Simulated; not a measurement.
Records of electronic-structure calculations.

## Stretching the linear Cs chain

The cell holds 1 atom: 1 Cs. Cell: a = 12.000 Å, b = 12.000 Å, c = 4.965 Å, α = 90.0°, β = 90.0°, γ = 90.0°. Vacuum lies along a and b. The structure's axis is c.

```xyz
1
Lattice="12.0000 0.0000 0.0000 0.0000 12.0000 0.0000 0.0000 0.0000 4.9649" Properties=species:S:1:pos:R:3
Cs    6.0000    6.0000    0.0000
```

```yaml
method: DFT PBE, plane waves, PAW; relaxation of a chain's period (and 2 further levels or steps)
program: unnamed code
settings_of_one_run: cutoff 420 eV, 1×1×18 k-mesh, Fermi-Dirac occupations, smearing width 0.05 eV, collinear spin, starting moments 0.5 μB
cost: 11 runs, 16 min in all on 4 threads of Intel Xeon Platinum 8488C (Sapphire Rapids), shared host (the runs of this entry)
notes: Values taken over the cell’s volume include its vacuum. The program’s warnings: filled band counts differ across k points and seeded moment not kept. Spin-orbit coupling is left out. Spin-orbit coupling is left out, which matters for the bands of heavy atoms. The lead’s cell of one atom keeps the chain straight and evenly spaced; a zigzag or dimerised form may lie lower.
relaxed_cell_length: 4.965 Å
conductance_at_period_x_0p88: 1.000 G₀
conductance_at_period_x_1p0: 1.000 G₀
conductance_at_period_x_1p13: 1.000 G₀
conductance_at_period_x_1p3: 1.000 G₀
absolute_moment_at_period_x_0p88: 0 μB
absolute_moment_at_period_x_1p0: 0 μB
absolute_moment_at_period_x_1p3: 0 μB
```

No moment survives at any length. Transport is coherent and elastic here: the atoms are frozen, so scattering by vibrations plays no part.

[Logs are printed without paths, hosts, clocks, repeated set-up lines and the standing remarks that a program may print on its own settings, such as how far it seeks lower states.]

[Hosts, paths, dates, database ids (printed as entryN), source tags and the programs' standing remarks are cut or masked in the printed files.]
